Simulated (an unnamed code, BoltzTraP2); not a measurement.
# Band extrema and thermoelectric coefficients of LiTlBr2 (invented, CuAu-ordered zincblende type)

How do electrons and holes move in LiTlBr2 (invented, CuAu-ordered zincblende type)? Find the band edges, their curvature and the transport coefficients against doping.

Main program and level: unnamed code; DFT PBEsol, scalar-relativistic, plane waves, PAW.

## 1. The structure

The structure is tetragonal, space group P-4m2 (No. 115). Conventional cell: a = 4.743 Å, b = 4.743 Å, c = 6.708 Å, α = 90.00°, β = 90.00°, γ = 90.00°. Nearest to Li lie 4 Br at 2.90 Å. Nearest to Tl lie 4 Br at 2.90 Å. Br has 2 Li at 2.90 Å and 2 Tl at 2.90 Å nearest. Farther neighbours and most contacts between anions are not listed.

## 2. A first look on a coarse mesh

A coarse mesh with broad smearing shows cheaply whether there is a gap and how far the cell is from rest. The later settings follow from it.

Input file input.yaml:

```yaml
crystal:
  lattice:
    - [4.74319, 0.0, 0.0]
    - [0.0, 4.74319, 0.0]
    - [0.0, 0.0, 6.70789]
  atoms:
    - { symbol: Li, position: [0.0, 0.0, 0.0] }
    - { symbol: Tl, position: [0.5, 0.5, 0.5] }
    - { symbol: Br, position: [0.0, 0.5, 0.25] }
    - { symbol: Br, position: [0.5, 0.0, 0.75] }
kpoints:
  mp_grid: { grid: [4, 4, 4] }
hamiltonian:
  xc: pbesol
scf:
  occupations: { method: gaussian, width: 0.1 }
output:
  forces: true
  stress: true
  eigenvalues: true
```

Run with:

```
$ dft run input.yaml --threads 2 --pin off --max-ram 5120MiB --backend cpu --events-out ev --progress --plain --runs-dir out
```

Numbers of over 12 decimals in the logs are rounded to 6 here.

Log:

```text
Engine: dft, x86_64-unknown-linux-gnu
Pseudopotentials: kind: paw
Pseudopotential: Li, paw, valence charge 3, recommended cutoff 420 eV (normal), Li.paw
Pseudopotential: Tl, paw, valence charge 13, recommended cutoff 420 eV (normal), Tl.paw
Pseudopotential: Br, paw, valence charge 7, recommended cutoff 420 eV (normal), Br.paw
Functional definition: PBEsol
  exchange = pbesol_x
  correlation = pbesol_c
Crystal: 4 atoms, lattice volume = 150.913 Å³
Basis set: ecut = 420 eV, 2935 PW (Γ), exchange–correlation on 64×64×90 points (8 copies of the dense FFT grid, shifted against one another)
Bands: 19, of which v1, the nominal top of the filled ones, is band 15 counted from 1 (14 counted from 0)
Symmetry: 8 space group operations
Space group: P-4m2 (ITA 115), of the structure as read, at distance tolerance 5.3e-5 Å
k-points: 18 of 64 (time reversal used)
Non-local potential: Li, projectors of the file, l = 0: 3, l = 1: 2, l = 2: 1
Non-local potential: Tl, projectors of the file, l = 0: 2, l = 1: 2, l = 2: 2, l = 3: 1
Non-local potential: Br, projectors of the file, l = 0: 2, l = 1: 2, l = 2: 2
PAW form: soft (Blöchl's): semilocal exchange-correlation on the pseudo side does not see the compensation charge
PAW frozen core: Tl, regenerated for the run's functional, and the local potential with it (the file was generated under x = pbe(κ = 0.804, μ = 0.219515), c = pbe(β = 0.066725))
PAW frozen core: Br, regenerated for the run's functional, and the local potential with it (the file was generated under x = pbe(κ = 0.804, μ = 0.219515), c = pbe(β = 0.066725))
PAW one-centre angular grid: Li, 110 points (default); XC on 64 Gauss nodes
PAW one-centre angular grid: Tl, 590 points (default); XC on 64 Gauss nodes
PAW one-centre angular grid: Br, 110 points (default); XC on 64 Gauss nodes
Initial density: superposition of atomic densities (neutral atoms: chi_scale 0, normalization atom), corrected by the library's trained network
Initial wavefunctions: pseudopotential atomic-orbital guess
Functional: x = pbesol(κ = 0.804, μ = 0.123457), c = pbesol(β = 0.046)
SCF iter   1: F=—  HF=-16975.246895 eV  |F-HF|=—  |Δ(HF+E_count)|=         —  Δρ=1.85e-3  dr2=5.47e-3  ethr=1.77e-3  ⟨swp⟩=6.6  Hψ=1780  notcnv=0
preconditioner: auto → Resta (q_TF=auto, 2.084 Å⁻¹)  ε∞=3.0  [insulator: Δε(μ)=1.962 eV  Ē_g=11.336 eV  σ=0.100 eV  W_gap=1.00  n_scr=20 (ndim 8)  ℏωp=16.0 eV  f_vac=0.178  D(μ)=0.00/eV (n_scr^D=0)  ε∞_Penn≈3.0]
SCF iter   2: F=—  HF=-16975.242696 eV  |F-HF|=—  |Δ(HF+E_count)|=   4.20e-3  Δρ=8.04e-4  dr2=1.09e-3  ethr=1.82e-5  ⟨swp⟩=2.3  Hψ=768  notcnv=0
SCF iter   3: F=—  HF=-16975.243091 eV  |F-HF|=—  |Δ(HF+E_count)|=   3.95e-4  Δρ=1.80e-4  dr2=6.93e-5  ethr=3.65e-6  ⟨swp⟩=2.0  Hψ=605  notcnv=0
SCF iter   4: F=—  HF=-16975.243264 eV  |F-HF|=—  |Δ(HF+E_count)|=   1.73e-4  Δρ=5.48e-5  dr2=1.11e-5  ethr=2.31e-7  ⟨swp⟩=2.1  Hψ=480  notcnv=0
SCF iter   5: F=—  HF=-16975.243298 eV  |F-HF|=—  |Δ(HF+E_count)|=   3.42e-5  Δρ=1.77e-5  dr2=9.13e-7  ethr=3.71e-8  ⟨swp⟩=2.0  Hψ=468  notcnv=0
SCF iter   6: F=-16975.243301 eV  HF=-16975.243301 eV  |F-HF|=1.94e-7  |Δ(HF+E_count)|=   3.50e-6  Δρ=3.89e-6  dr2=3.61e-8  ethr=3.33e-10  ⟨swp⟩=6.0  Hψ=2026  notcnv=0
SCF 1 converged in 6 iterations: F = -16975.243301 eV  dr2 = 3.61e-8
  greatest PAW one-centre occupation: 0.999 electrons in one spin orbital (limit 2), on the Li atom at site 0 (counted from 0), in its partial waves of l = 0
SCF converged after 6 iterations
Free energy (F): -16975.243301 eV
Harris-Foulkes:  -16975.243301 eV  (|F-HF|=1.94e-7)
Internal energy: -16975.243301 eV  (E = F + TS)
E sigma→0 (E₀):  -16975.243301 eV
Fermi energy:    3.249434 eV
--- Per-component energies (eV) ---
  E_band       = -231.135268
  E_kinetic    = 620.972132
  E_local      = -2178.596597  (includes V_loc(G=0)·N_el)
  E_nonlocal   = 428.073493
  E_hartree    = 783.751082
  E_xc         = -763.355882
  E_vxc        = -364.330936  (∫ρ·V_xc dr)
  E_paw        = -14440.327079  (= ΣΔE_a)
  E_vpaw       = -304.757347  (= ΣTr[D̂ρ^β])
  E_aug_tail   = 0.000049  (compensation charges beyond the density's cutoff)
  E_ewald      = -1425.983306
  E_core_change = 0.222806  (= ΣΔE_core)
  E_smearing   = -0.000000  (= −TS)
  E_closure    = 0.000000  (closes the sum)
  Σ components = -16975.243301   (vs F -16975.243301, Δ=0.00e0)
--- Forces (eV/Å), atoms counted from 1 ---
  atom   1  Li    -0.00000000     0.00000000     0.00000000
  atom   2  Tl     0.00000000     0.00000000     0.00000000
  atom   3  Br     0.00000000     0.00000000    -1.31831840
  atom   4  Br     0.00000000     0.00000000     1.31831840
  max |Σ_I F_I| component: 1.73e-17 eV/Å
--- Stress (GPa, compression-positive) ---
        1.457776       0.000000      -0.000000
        0.000000       1.457776       0.000000
       -0.000000       0.000000       1.401603
  P = ⅓ Tr σ = 1.4391 GPa (14.391 kbar)
--- Band table (eV; the first three rows and the last of 18) ---
  k-point 0: bands = [... 11 lower, -0.1768, -0.1672, -0.1672, 0.4942, 4.5656, 5.4209, 6.7981, 6.7981]
  k-point 1: bands = [... 11 lower, -0.4989, -0.2532, -0.2532, 0.9205, 4.4111, 5.6510, 6.9413, 6.9413]
  k-point 2: bands = [... 11 lower, -0.6770, -0.3735, -0.3735, 1.2420, 4.2311, 5.9996, 6.8184, 7.1233]
  k-point 17: bands = [... 11 lower, -0.9292, -0.9140, -0.8534, 2.2677, 5.7522, 5.7522, 7.1641, 7.1641]
```

It took 2.3 s on 2 threads of Intel Xeon Platinum 8259CL at 2.50GHz (Skylake/Cascade Lake), shared host; peak memory 0.4 GiB; 4.3 s of CPU time.

In the SCF lines HF is the Harris–Foulkes energy and dr2 the Hartree energy of the density residual, in eV; the loop may stop once dr2 is under the threshold and the program's other checks hold. Hψ counts applications of the Hamiltonian.

A gap read on the k-mesh alone can miss the band edges.

Numbers from this step:

- free energy: -16975.2433 eV
- pressure: 1.439 GPa
- energy per atom: -4243.8108 eV
- volume per atom: 37.73 Å³
- VBM k: -0.5, -0.5, -0.5
- CBM k: 0, 0, -0.5
- gap on the ground-state mesh: 1.963 eV
- direct gap on the ground-state mesh: 2.761 eV

Force by atom:

```
atom  x (eV/Å)  y (eV/Å)  z (eV/Å)  size
 Li1      0.00      0.00      0.00  0.00
 Tl2      0.00      0.00      0.00  0.00
 Br3      0.00      0.00     -1.32  1.32
 Br4      0.00      0.00      1.32  1.32
```

The cell starts compressed (1.4 GPa), and the mesh shows a gap of 1.96 eV.

## 3. Rough relaxation

The start is far from rest, so a rough relaxation on the coarse mesh comes first.

Edit input.yaml of step 2 so:

```diff
@@ -20 +20,6 @@
   eigenvalues: true
+relax:
+  adjacent_minimum: "off"
+  f_tol: 0.05
+  max_steps: 80
+  cell: { stress_tol: 0.5 }
```

Log:

```text
[...]
Crystal: 4 atoms, lattice volume = 150.913 Å³
Basis set: ecut = 420 eV, 2935 PW (Γ), exchange–correlation on 64×64×90 points (8 copies of the dense FFT grid, shifted against one another)
Bands: 19, of which v1, the nominal top of the filled ones, is band 15 counted from 1 (14 counted from 0)
Symmetry: 8 space group operations
[...]
k-points: 18 of 64 (time reversal used)
[...]
SCF iter   1: F=—  HF=-16975.246895 eV  |F-HF|=—  |Δ(HF+E_count)|=         —  Δρ=1.85e-3  dr2=5.47e-3  ethr=1.77e-3  ⟨swp⟩=6.6  Hψ=1780  notcnv=0
[...]
SCF iter   6: F=-16975.243301 eV  HF=-16975.243301 eV  |F-HF|=1.94e-7  |Δ(HF+E_count)|=   3.50e-6  Δρ=3.89e-6  dr2=3.61e-8  ethr=3.33e-10  ⟨swp⟩=6.0  Hψ=2028  notcnv=0
SCF 1 converged in 6 iterations: F = -16975.243301 eV  dr2 = 3.61e-8
[...]
relax step   1: F+E_penalty+E_count = -16975.24330142 eV  Δ(F+E_penalty+E_count) = +0.000e0 eV  max|allowed force component| = 1.318e0 eV/Å  Δτ_max = 0.0000 Å  P = +1.439 GPa  Ω = 150.913 Å³  (6 SCF iters, dr2 threshold 1.00e-7 eV, accepted)
Crystal: 4 atoms, lattice volume = 152.935 Å³
Basis set: ecut = 420 eV, 2983 PW (Γ), exchange–correlation on 64×64×90 points (8 copies of the dense FFT grid, shifted against one another)
[...]
iter 1 solved again at ethr=5.90e-5 eV; its pass at ethr=3.10e-3 eV (dr2=1.77e-2 eV) is discarded
[...]
SCF iter   6: F=-16975.640467 eV  HF=-16975.640467 eV  |F-HF|=1.01e-7  |Δ(HF+E_count)|=   4.74e-7  Δρ=4.10e-6  dr2=3.22e-8  ethr=1.33e-9  ⟨swp⟩=7.1  Hψ=1797  notcnv=0
SCF 2 converged in 6 iterations: F = -16975.640467 eV  dr2 = 3.22e-8
relax step   2: F+E_penalty+E_count = -16975.64046708 eV  Δ(F+E_penalty+E_count) = -3.972e-1 eV  max|allowed force component| = 6.926e-1 eV/Å  Δτ_max = 0.1950 Å  P = -0.133 GPa  Ω = 152.935 Å³  energy of the carried Pulay correction = -1.817e-4 eV  (6 SCF iters, dr2 threshold 4.00e-7 eV, accepted)
Crystal: 4 atoms, lattice volume = 147.765 Å³
Basis set: ecut = 420 eV, 2879 PW (Γ), exchange–correlation on 64×64×90 points (8 copies of the dense FFT grid, shifted against one another)
[...]
SCF iter   6: F=-16975.838935 eV  HF=-16975.838934 eV  |F-HF|=2.69e-7  |Δ(HF+E_count)|=   1.70e-6  Δρ=5.45e-6  dr2=7.53e-8  ethr=1.33e-9  ⟨swp⟩=7.1  Hψ=1791  notcnv=0
SCF 3 converged in 6 iterations: F = -16975.838935 eV  dr2 = 7.53e-8
relax step   3: F+E_penalty+E_count = -16975.83893451 eV  Δ(F+E_penalty+E_count) = -1.985e-1 eV  max|allowed force component| = 2.105e-1 eV/Å  Δτ_max = 0.1968 Å  P = -0.568 GPa  Ω = 147.765 Å³  energy of the carried Pulay correction = +2.888e-4 eV  (6 SCF iters, dr2 threshold 4.00e-7 eV, accepted)
[...]
relax step   4: F+E_penalty+E_count = -16975.87573710 eV  Δ(F+E_penalty+E_count) = -3.680e-2 eV  max|allowed force component| = 1.250e-1 eV/Å  Δτ_max = 0.1305 Å  P = -0.161 GPa  Ω = 139.797 Å³  energy of the carried Pulay correction = +1.053e-3 eV  (6 SCF iters, dr2 threshold 4.00e-7 eV, accepted)
[...]
relax step   5: F+E_penalty+E_count = -16975.88004267 eV  Δ(F+E_penalty+E_count) = -4.306e-3 eV  max|allowed force component| = 2.171e-2 eV/Å  Δτ_max = 0.0339 Å  P = -0.134 GPa  Ω = 140.323 Å³  energy of the carried Pulay correction = +1.001e-3 eV  (4 SCF iters, dr2 threshold 4.00e-7 eV, accepted)
[...]
SCF iter   4: F=-16975.879072 eV  HF=-16975.879072 eV  |F-HF|=5.87e-9  |Δ(HF+E_count)|=   3.00e-8  Δρ=1.10e-6  dr2=2.66e-9  ethr=1.33e-11  ⟨swp⟩=7.0  Hψ=1750  notcnv=0
SCF 6 converged in 4 iterations: F = -16975.879072 eV  dr2 = 2.66e-9
relax step   6: F+E_penalty+E_count = -16975.87907229 eV  Δ(F+E_penalty+E_count) = +9.704e-4 eV  max|allowed force component| = 2.163e-2 eV/Å  Δτ_max = 0.0000 Å  P = -0.135 GPa  Ω = 140.323 Å³  stress off target by 2.01e-1 GPa  SCF on the basis re-selected at this cell (its energy is not comparable with the rows above)  (4 SCF iters)
basis re-selected at this cell: Δ(F+E_penalty+E_count) = +9.704e-4 eV, ΔP = -0.001 GPa vs the last step (what re-selecting the basis moved, of the pressure what is left beyond the Pulay correction that the steps carried, after the strain that the cell walked since its last selection, with what the two solves' SCF thresholds leave and, on support functions, any second-order correction that the steps lacked; it is no m [...]
SCF converged after 4 iterations
Free energy (F): -16975.879072 eV
[...]
Internal energy: -16975.879072 eV  (E = F + TS)
E sigma→0 (E₀):  -16975.879072 eV
Fermi energy:    3.184603 eV
[...]
--- Forces (eV/Å), atoms counted from 1 ---
  atom   1  Li     0.00000000    -0.00000000    -0.00000000
  atom   2  Tl    -0.00000000     0.00000000     0.00000000
  atom   3  Br     0.00000000    -0.00000000     0.02162573
  atom   4  Br     0.00000000    -0.00000000    -0.02162573
  max |Σ_I F_I| component: 7.30e-16 eV/Å
--- Stress (GPa, compression-positive) ---
       -0.200701       0.000000       0.000000
        0.000000      -0.200701      -0.000000
        0.000000      -0.000000      -0.003892
  P = ⅓ Tr σ = -0.1351 GPa (-1.351 kbar)
--- Band table (eV; the first three rows and the last of 18) ---
  k-point 0: bands = [... 11 lower, 0.1159, 0.5781, 0.5781, 0.5964, 5.5552, 6.6476, 6.6814, 6.6814]
  k-point 1: bands = [... 11 lower, -0.2227, 0.4945, 0.4945, 1.1184, 5.1971, 6.7007, 6.7609, 6.7609]
  k-point 2: bands = [... 11 lower, -0.2625, 0.3971, 0.3971, 1.5238, 4.7760, 6.8118, 6.8445, 6.8445]
  k-point 17: bands = [... 11 lower, -0.3634, -0.3634, -0.1969, 1.7890, 5.4491, 5.4491, 7.4811, 7.9923]
--- Relaxed structure (5 steps of the walk, 5 accepted, 1 SCFs on fresh bases) ---
  F+E_penalty+E_count = -16975.87907229 eV   max|allowed force component| = 2.163e-2 eV/Å   (the final SCF, on the basis selected at the relaxed cell)
  cell:  # Å, volume = 140.3231 Å³
    - [4.580644, 0.0, 0]
    - [0.0, 4.580644, 0.0]
    - [0, 0.0, 6.687688]
  atoms:
    - { symbol: Li, position: [0, 0.0, -2.068875280872891e-18] }
    - { symbol: Tl, position: [0.5, 0.5, 0.5] }
    - { symbol: Br, position: [0, 0.5, 0.177195] }
    - { symbol: Br, position: [0.5, 0.0, 0.822805] }
```

Wall time 15 s (2 threads); peak memory 0.44 GiB; 28 s of CPU time.

Relaxation path:

```
step  energy less that of the first step (eV)  largest force component (eV/Å)  pressure (GPa)  volume (Å³)
   1                                   0.0000                          1.3183            1.44       150.91
   2                                  -0.3972                          0.6926           -0.13       152.93
   3                                  -0.5956                          0.2105           -0.57       147.76
   4                                  -0.6324                          0.1250           -0.16       139.80
   5                                  -0.6367                          0.0217           -0.13       140.32
  6*                                  -0.6358                          0.0216           -0.14       140.32
```

Relaxation steps marked * repeat the geometry before them on a plane-wave basis chosen anew for their cell, so energy and pressure can jump there.

The run keeps the 8 symmetry operations that it works with, so distortions that break them were not tested.

```
conventional cell, symmetrised  before  after  change
                         a (Å)   4.743  4.581  -3.4 %
                         b (Å)   4.743  4.581  -3.4 %
                         c (Å)   6.708  6.688  -0.3 %
              volume (Å³/atom)   37.73  35.08  -7.0 %
```

The atoms that moved most (Å, as changes of fractional coordinates times the final cell):

```
atom     dx     dy      dz  length
 Br4  0.000  0.000   0.487   0.487
 Br3  0.000  0.000  -0.487   0.487
```

The relaxed structure:

```xyz
4
Lattice="4.5806 0.0000 0.0000 0.0000 4.5806 0.0000 0.0000 0.0000 6.6877" Properties=species:S:1:pos:R:3 pbc="T T T"
Li    0.0000    0.0000    0.0000
Tl    2.2903    2.2903    3.3438
Br    0.0000    2.2903    1.1850
Br    2.2903    0.0000    5.5027
```

This step gave:

```
free energy                         : -16975.8791 eV
pressure                            : -0.1351 GPa
energy per atom                     : -4243.9698 eV
volume per atom                     : 35.08 Å³
CBM k                               : -0.5, -0.5, 0
gap on the ground-state mesh        : 2.794 eV
direct gap on the ground-state mesh : 3.208 eV
```

The relaxation ends with a largest force component of 0.022 eV/Å and a pressure of -0.14 GPa.

(Continued in part 2 of 4.)

[Launcher and loader lines and one remark on files are left out of these logs.]

[Logs are printed without paths, hosts, clocks, repeated set-up lines and the standing remarks that a program may print on its own settings, such as how far it seeks lower states.]

[Hosts, paths, dates, database ids (printed as entryN), source tags and the programs' standing remarks are cut or masked in the printed files.]
